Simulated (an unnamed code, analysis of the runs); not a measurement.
# Conductance against length: (C≡C)1 chain with methyl sulfide ends, between Au (111) faces with adatoms, and longer members, part 3 of 5

How fast does the conductance fall as the molecule grows?

unnamed code; DFT PBE, plane waves, PAW; relaxation of a junction, electrodes held but for their tips (the session's first sound run).

So far, conductance of the junction (G₀): step 3 (transmission, 86 atoms, molecule oligoyne 1, methyl sulfide …) 0.0289.

### Step 5. Relaxing the junction, 88 atoms, molecule oligoyne 2, methyl sulfide ends, units 2

This step: DFT PBE, plane waves, PAW; relaxation of a junction, electrodes held but for their tips (unnamed code).

System of this step: (C≡C)2 chain with methyl sulfide ends, between Au (111) faces with adatoms. The cell holds 88 atoms: 74 Au, 2 S, 6 C and 6 H. Cell: a = 8.825 Å, b = 8.825 Å, c = 30.157 Å, α = 90.0°, β = 90.0°, γ = 60.0°. Electrodes: Au (111) 3x3 face with an adatom; the apex atoms were set 8.877 Å apart; the free molecule is CSC#CC#CSC. Regions: lower lead, 37 atoms (37 Au); bridge, 14 atoms (2 S, 6 C and 6 H); upper lead, 37 atoms (37 Au). The structure is stacked along c, and the current runs across the ab planes.

The bridge and the electrodes' tips relax, while 72 atoms stay at the lead's spacing, so that the ends still repeat as a lead.

The input, input.yaml:

```yaml
crystal:
  lattice:
    - [8.8246926292, 0.0, 0.0]
    - [4.4123463146, 7.6424079975, 0.0]
    - [0.0, 0.0, 30.1565918596]
  atoms:
    - { symbol: Au, position: [0.722222222, 0.722222222, 0.0] }
    - { symbol: Au, position: [0.722222222, 0.055555556, 0.0] }
    - { symbol: Au, position: [0.722222222, 0.388888889, 0.0] }
    - { symbol: Au, position: [0.055555556, 0.722222222, 0.0] }
    - { symbol: Au, position: [0.055555556, 0.055555556, 0.0] }
    - { symbol: Au, position: [0.055555556, 0.388888889, 0.0] }
    - { symbol: Au, position: [0.388888889, 0.722222222, 0.0] }
    - { symbol: Au, position: [0.388888889, 0.055555556, 0.0] }
    - { symbol: Au, position: [0.388888889, 0.388888889, 0.0] }
    - { symbol: Au, position: [0.833333333, 0.833333333, 0.07964352] }
    - { symbol: Au, position: [0.833333333, 0.166666667, 0.07964352] }
    - { symbol: Au, position: [0.833333333, 0.5, 0.07964352] }
    - { symbol: Au, position: [0.166666667, 0.833333333, 0.07964352] }
    - { symbol: Au, position: [0.166666667, 0.166666667, 0.07964352] }
    - { symbol: Au, position: [0.166666667, 0.5, 0.07964352] }
    - { symbol: Au, position: [0.5, 0.833333333, 0.07964352] }
    - { symbol: Au, position: [0.5, 0.166666667, 0.07964352] }
    - { symbol: Au, position: [0.5, 0.5, 0.07964352] }
    - { symbol: Au, position: [0.944444444, 0.944444444, 0.15928704] }
    - { symbol: Au, position: [0.944444444, 0.277777778, 0.15928704] }
    - { symbol: Au, position: [0.944444444, 0.611111111, 0.15928704] }
    - { symbol: Au, position: [0.277777778, 0.944444444, 0.15928704] }
    - { symbol: Au, position: [0.277777778, 0.277777778, 0.15928704] }
    - { symbol: Au, position: [0.277777778, 0.611111111, 0.15928704] }
    - { symbol: Au, position: [0.611111111, 0.944444444, 0.15928704] }
    - { symbol: Au, position: [0.611111111, 0.277777778, 0.15928704] }
    - { symbol: Au, position: [0.611111111, 0.611111111, 0.15928704] }
    - { symbol: Au, position: [0.055555556, 0.055555556, 0.238930559] }
    - { symbol: Au, position: [0.055555556, 0.388888889, 0.238930559] }
    - { symbol: Au, position: [0.055555556, 0.722222222, 0.238930559] }
    - { symbol: Au, position: [0.388888889, 0.055555556, 0.238930559] }
    - { symbol: Au, position: [0.388888889, 0.388888889, 0.238930559] }
    - { symbol: Au, position: [0.388888889, 0.722222222, 0.238930559] }
    - { symbol: Au, position: [0.722222222, 0.055555556, 0.238930559] }
    - { symbol: Au, position: [0.722222222, 0.388888889, 0.238930559] }
    - { symbol: Au, position: [0.722222222, 0.722222222, 0.238930559] }
    - { symbol: Au, position: [0.5, 0.5, 0.312999033] }
    - { symbol: S, position: [0.564529719, 0.217943266, 0.340857416] }
    - { symbol: C, position: [0.359842694, 0.21793681, 0.342799786] }
    - { symbol: C, position: [0.599690772, 0.217943126, 0.395990551] }
    - { symbol: C, position: [0.62492343, 0.217943048, 0.43509413] }
    - { symbol: C, position: [0.657133273, 0.21794305, 0.485262342] }
    - { symbol: C, position: [0.682365893, 0.217943114, 0.524365919] }
    - { symbol: S, position: [0.717526946, 0.217943264, 0.579499049] }
    - { symbol: C, position: [0.922220452, 0.217936815, 0.577556626] }
    - { symbol: H, position: [0.315178974, 0.217936245, 0.308983582] }
    - { symbol: H, position: [0.25975446, 0.334662657, 0.359866838] }
    - { symbol: H, position: [0.376487306, 0.101207631, 0.359866517] }
    - { symbol: H, position: [0.966885025, 0.217935934, 0.611372818] }
    - { symbol: H, position: [0.022304879, 0.101207781, 0.560489839] }
    - { symbol: H, position: [0.905582705, 0.334662814, 0.560489605] }
    - { symbol: Au, position: [0.5, 0.5, 0.607357448] }
    - { symbol: Au, position: [0.277777778, 0.277777778, 0.681425921] }
    - { symbol: Au, position: [0.277777778, 0.611111111, 0.681425921] }
    - { symbol: Au, position: [0.277777778, 0.944444444, 0.681425921] }
    - { symbol: Au, position: [0.611111111, 0.277777778, 0.681425921] }
    - { symbol: Au, position: [0.611111111, 0.611111111, 0.681425921] }
    - { symbol: Au, position: [0.611111111, 0.944444444, 0.681425921] }
    - { symbol: Au, position: [0.944444444, 0.277777778, 0.681425921] }
    - { symbol: Au, position: [0.944444444, 0.611111111, 0.681425921] }
    - { symbol: Au, position: [0.944444444, 0.944444444, 0.681425921] }
    - { symbol: Au, position: [0.388888889, 0.388888889, 0.761069441] }
    - { symbol: Au, position: [0.388888889, 0.722222222, 0.761069441] }
    - { symbol: Au, position: [0.388888889, 0.055555556, 0.761069441] }
    - { symbol: Au, position: [0.722222222, 0.388888889, 0.761069441] }
    - { symbol: Au, position: [0.722222222, 0.722222222, 0.761069441] }
    - { symbol: Au, position: [0.722222222, 0.055555556, 0.761069441] }
    - { symbol: Au, position: [0.055555556, 0.388888889, 0.761069441] }
    - { symbol: Au, position: [0.055555556, 0.722222222, 0.761069441] }
    - { symbol: Au, position: [0.055555556, 0.055555556, 0.761069441] }
    - { symbol: Au, position: [0.5, 0.5, 0.84071296] }
    - { symbol: Au, position: [0.5, 0.833333333, 0.84071296] }
    - { symbol: Au, position: [0.5, 0.166666667, 0.84071296] }
    - { symbol: Au, position: [0.833333333, 0.5, 0.84071296] }
    - { symbol: Au, position: [0.833333333, 0.833333333, 0.84071296] }
    - { symbol: Au, position: [0.833333333, 0.166666667, 0.84071296] }
    - { symbol: Au, position: [0.166666667, 0.5, 0.84071296] }
    - { symbol: Au, position: [0.166666667, 0.833333333, 0.84071296] }
    - { symbol: Au, position: [0.166666667, 0.166666667, 0.84071296] }
    - { symbol: Au, position: [0.611111111, 0.611111111, 0.92035648] }
    - { symbol: Au, position: [0.611111111, 0.944444444, 0.92035648] }
    - { symbol: Au, position: [0.611111111, 0.277777778, 0.92035648] }
    - { symbol: Au, position: [0.944444444, 0.611111111, 0.92035648] }
    - { symbol: Au, position: [0.944444444, 0.944444444, 0.92035648] }
    - { symbol: Au, position: [0.944444444, 0.277777778, 0.92035648] }
    - { symbol: Au, position: [0.277777778, 0.611111111, 0.92035648] }
    - { symbol: Au, position: [0.277777778, 0.944444444, 0.92035648] }
    - { symbol: Au, position: [0.277777778, 0.277777778, 0.92035648] }
kpoints:
  mp_grid: { grid: [2, 2, 1] }
scf:
  occupations: { method: fermi_dirac, width: 0.1 }
hamiltonian:
  xc: pbe
relax:
  constraints:
    - { sites: [0, 1, 2, 3, 4, 5, 6, 7, 8, 9, 10, 11, 12, 13, 14, 15, 16, 17, 18, 19, 20, 21, 22, 23, 24, 25, 26, 27, 28, 29, 30, 31, 32, 33, 34, 35, 52, 53, 54, 55, 56, 57, 58, 59, 60, 61, 62, 63, 64, 65, 66, 67, 68, 69, 70, 71, 72, 73, 74, 75, 76, 77, 78, 79, 80, 81, 82, 83, 84, 85, 86, 87] }
  f_tol: 0.05
  max_steps: 35
```

Launch:

```
$ dft run input.yaml --threads 16 --pin off --max-ram 61440MiB --backend cuda --events-out ev --progress --plain --runs-dir out --max-vram 78GiB
```

Numbers of over 12 decimals in the logs are rounded to 6 here.

Output:

```text
[...]
Crystal: 88 atoms, lattice volume = 2033.818 Å³
Basis set: ecut = 420 eV, 39803 PW (Γ), exchange–correlation on 120×120×432 points (8 copies of the dense FFT grid, shifted against one another)
Bands: 869, of which v1, the nominal top of the filled ones, is band 724 counted from 1 (723 counted from 0)
Symmetry: 1 space group operations
[...]
k-points: 4
[...]
- { symbol: H, position: [0.091078, 0.512619, 0.331968] }
    - { symbol: H, position: [0.114661, 0.638316, 0.375723] }
    - { symbol: H, position: [0.090485, 0.451205, 0.388961] }
    - { symbol: H, position: [0.781491, 0.676289, 0.590089] }
    - { symbol: H, position: [-0.147572, 0.629541, 0.533164] }
    - { symbol: H, position: [0.621508, 0.757840, 0.546181] }
[...]
- { symbol: Au, position: [0.944444, 0.277777778, 0.920356] }
    - { symbol: Au, position: [0.277778, 0.611111111, 0.920356] }
    - { symbol: Au, position: [0.277778, 0.944444, 0.920356] }
    - { symbol: Au, position: [0.277778, 0.277777778, 0.920356] }
[key lines of the parts left out:]
SCF converged after 8 iterations
```

Wall time 57 s (1 × NVIDIA GB200 with 16 threads of Arm Neoverse V2, shared host); peak memory 1.9 GiB; 2.8 min of CPU time.

Relaxation path (22 of 28):

| step | energy less that of the first step (eV) | largest force component (eV/Å) |
| --- | --- | --- |
| 1 | 0.0000 | 7.5060 |
| 2 | -0.9480 | 3.0579 |
| 4 | -1.1866 | 0.8152 |
| 5 | -1.2305 | 0.2237 |
| 6 | -1.2648 | 0.1825 |
| 7 | -1.2965 | 0.0738 |
| 9 | -1.3559 | 0.0683 |
| 10 | -1.3824 | 0.0897 |
| 11 | -1.4116 | 0.0863 |
| 13 | -1.4626 | 0.0587 |
| 14 | -1.4867 | 0.0689 |
| 15 | -1.5086 | 0.0701 |
| 16 | -1.5295 | 0.0677 |
| 18 | -1.5640 | 0.1096 |
| 19 | -1.5786 | 0.0859 |
| 20 | -1.5923 | 0.0725 |
| 22 | -1.6112 | 0.0664 |
| 23 | -1.6174 | 0.1070 |
| 24 | -1.6214 | 0.1154 |
| 25 | -1.6232 | 0.1290 |
| 27 | -1.6254 | 0.0608 |
| 28 | -1.6257 | 0.0209 |

The atoms that moved most (Å):

| atom | dx | dy | dz | length |
| --- | --- | --- | --- | --- |
| H50 | 0.832 | 4.038 | -0.824 | 4.204 |
| H49 | 0.386 | 3.503 | -0.642 | 3.582 |
| C45 | 0.385 | 3.312 | -0.628 | 3.393 |
| H51 | -0.640 | 3.234 | -0.432 | 3.325 |
| H48 | -0.980 | 2.675 | 0.877 | 2.981 |
| H46 | -0.677 | 2.252 | 0.693 | 2.452 |
| C39 | -0.638 | 2.218 | 0.682 | 2.406 |
| H47 | 0.059 | 2.321 | 0.478 | 2.370 |

The largest force component on a free atom ends at 0.021 eV/Å, under the limit of 0.05. The apex atoms end 9.05 Å apart, and their nearest bridge atoms lie at 2.46 Å (Au–S) and 2.46 Å (Au–S).

### Step 6. Transmission, 88 atoms, molecule oligoyne 2, methyl sulfide ends, units 2

This step: DFT PBE, plane waves, PAW; transmission of a junction between electrodes (unnamed code).

The transmission is computed for this geometry in the same way.

input.yaml: that of step 5 with these lines changed.

```diff
@@ -42,18 +42,18 @@
     - { symbol: Au, position: [0.722222222, 0.722222222, 0.238930559] }
-    - { symbol: Au, position: [0.5, 0.5, 0.312999033] }
-    - { symbol: S, position: [0.564529719, 0.217943266, 0.340857416] }
-    - { symbol: C, position: [0.359842694, 0.21793681, 0.342799786] }
-    - { symbol: C, position: [0.599690772, 0.217943126, 0.395990551] }
-    - { symbol: C, position: [0.62492343, 0.217943048, 0.43509413] }
-    - { symbol: C, position: [0.657133273, 0.21794305, 0.485262342] }
-    - { symbol: C, position: [0.682365893, 0.217943114, 0.524365919] }
-    - { symbol: S, position: [0.717526946, 0.217943264, 0.579499049] }
-    - { symbol: C, position: [0.922220452, 0.217936815, 0.577556626] }
-    - { symbol: H, position: [0.315178974, 0.217936245, 0.308983582] }
-    - { symbol: H, position: [0.25975446, 0.334662657, 0.359866838] }
-    - { symbol: H, position: [0.376487306, 0.101207631, 0.359866517] }
-    - { symbol: H, position: [0.966885025, 0.217935934, 0.611372818] }
-    - { symbol: H, position: [0.022304879, 0.101207781, 0.560489839] }
-    - { symbol: H, position: [0.905582705, 0.334662814, 0.560489605] }
-    - { symbol: Au, position: [0.5, 0.5, 0.607357448] }
+    - { symbol: Au, position: [0.4892390543, 0.5015974406, 0.3101889048] }
+    - { symbol: S, position: [0.3788808862, 0.3610432642, 0.3610683823] }
+    - { symbol: C, position: [0.1424637675, 0.5081575345, 0.3654044064] }
+    - { symbol: C, position: [0.4509778188, 0.3756149345, 0.4105662153] }
+    - { symbol: C, position: [0.5325023147, 0.3794056146, 0.4433616255] }
+    - { symbol: C, position: [0.6121105477, 0.3979177578, 0.478717061] }
+    - { symbol: C, position: [0.6750508687, 0.4284972193, 0.5117041266] }
+    - { symbol: S, position: [0.7425826748, 0.4479175784, 0.5614103148] }
+    - { symbol: C, position: [0.7491141028, 0.6513218728, 0.5567188322] }
+    - { symbol: H, position: [0.0910780839, 0.5126192111, 0.3319684643] }
+    - { symbol: H, position: [0.1146607269, 0.6383159025, 0.3757233798] }
+    - { symbol: H, position: [0.0904849774, 0.4512054129, 0.3889610747] }
+    - { symbol: H, position: [0.7814906501, 0.676289078, 0.5900885119] }
+    - { symbol: H, position: [-0.1475724383, 0.6295405131, 0.533164424] }
+    - { symbol: H, position: [0.6215076402, 0.7578398653, 0.5461806617] }
+    - { symbol: Au, position: [0.4949184619, 0.5108478476, 0.61036941] }
     - { symbol: Au, position: [0.277777778, 0.277777778, 0.681425921] }
@@ -95,3 +95,3 @@
 kpoints:
-  mp_grid: { grid: [2, 2, 1] }
+  mp_grid: { grid: [4, 4, 1] }
 scf:
@@ -100,6 +100,7 @@
   xc: pbe
-relax:
-  constraints:
-    - { sites: [0, 1, 2, 3, 4, 5, 6, 7, 8, 9, 10, 11, 12, 13, 14, 15, 16, 17, 18, 19, 20, 21, 22, 23, 24, 25, 26, 27, 28, 29, 30, 31, 32, 33, 34, 35, 52, 53, 54, 55, 56, 57, 58, 59, 60, 61, 62, 63, 64, 65, 66, 67, 68, 69, 70, 71, 72, 73, 74, 75, 76, 77, 78, 79, 80, 81, 82, 83, 84, 85, 86, 87] }
-  f_tol: 0.05
-  max_steps: 35
+output:
+  transmission: { leads: [[79, 0]], e_range: [-0.7, 0.7], de: 0.035, kmesh: [4, 4] }
+  dos: { projected: true, e_range: [-5, 4] }
+  write_potential: true
+  write_density: true
+  volumetric_format: npy
```

Output:

```text
[...]
Crystal: 88 atoms, lattice volume = 2033.818 Å³
Basis set: ecut = 420 eV, 39803 PW (Γ)
Bands: 869, of which v1, the nominal top of the filled ones, is band 724 counted from 1 (723 counted from 0)
Symmetry: 1 space group operations
[...]
k-points: 10 of 16 (time reversal used)
[...]
transmission: 423 of 470 steps passed
[...]
SCF converged after 10 iterations
[...]
--- Transmission ---
  basis      : 595 plane waves across, 47 finite elements along
  points     : 10, standing for a mesh of 4 x 4
[...]
filled         : 0.2 meV over the level at which it is neutral
    channels       : 7.687500e0 a spin
[...]
junction   : crystal 0 to crystal 0, -0.50 to 27.25 Å
    transmission   : 7.265833e-2 a spin
[...]
resistance     : 1.1789e-1 Ω µm² beyond half of each lead's own
```

It took 7.5 min on 1 × NVIDIA GB200 with 16 threads; peak memory 18 GiB.

The transmission, one spin by energy, zero at the Fermi level:

| energy (eV) | transmission, one spin |
| --- | --- |
| -0.700 | 0.0887 |
| -0.630 | 0.0923 |
| -0.560 | 0.103 |
| -0.525 | 0.107 |
| -0.490 | 0.106 |
| -0.420 | 0.0883 |
| -0.350 | 0.0737 |
| -0.315 | 0.0713 |
| -0.245 | 0.0692 |
| -0.175 | 0.0690 |
| -0.105 | 0.0696 |
| -0.035 | 0.0713 |
| 0.000 | 0.0727 |
| 0.035 | 0.0745 |
| 0.105 | 0.0805 |
| 0.175 | 0.0950 |
| 0.210 | 0.133 |
| 0.245 | 0.101 |
| 0.315 | 0.0532 |
| 0.350 | 0.0480 |
| 0.420 | 0.0459 |
| 0.490 | 0.0473 |
| 0.560 | 0.0504 |
| 0.630 | 0.0546 |
| 0.700 | 0.0602 |

The conductance is 0.0731 G₀. The conductance is 2.5 times that of the last run that gave one. The lead's Hamiltonian steps by 27.6 meV, which the program calls too much for a lead. The largest term of the program's error estimate is 62 %, from the k-mesh.

### Step 7. Conductance and thermopower from T(E), 88 atoms

This step: Landauer integrals over the computed T(E), interpolated linearly between its energies (analysis of the runs above).

T(E) held rigid; rough near sharp steps of T(E). The conductance at 300 K by shift of the leads' level:

| shift of the leads' level (eV) | conductance at 300 K (G₀) |
| --- | --- |
| -0.350 | 0.0761 |
| -0.300 | 0.0717 |
| -0.250 | 0.0698 |
| -0.200 | 0.0692 |
| -0.150 | 0.0693 |
| -0.100 | 0.0699 |
| -0.050 | 0.0712 |
| 0.000 | 0.0732 |
| 0.050 | 0.0766 |
| 0.100 | 0.0821 |
| 0.150 | 0.0922 |
| 0.200 | 0.103 |
| 0.250 | 0.0908 |
| 0.300 | 0.0663 |
| 0.350 | 0.0522 |

The thermopower is -5.43 μV/K. The Lorenz ratio is 1.02, where the Wiedemann-Franz law gives 1. These values rest on a semilocal level alignment and on the mesh across the current. Moving the level by up to 0.1 eV either way gives -13 to -1.9 μV/K.

[end of part 3 of 5]

[Logs are printed without paths, hosts, clocks, repeated set-up lines and the standing remarks that a program may print on its own settings, such as how far it seeks lower states.]

[Hosts, paths, dates, database ids (printed as entryN), source tags and the programs' standing remarks are cut or masked in the printed files.]
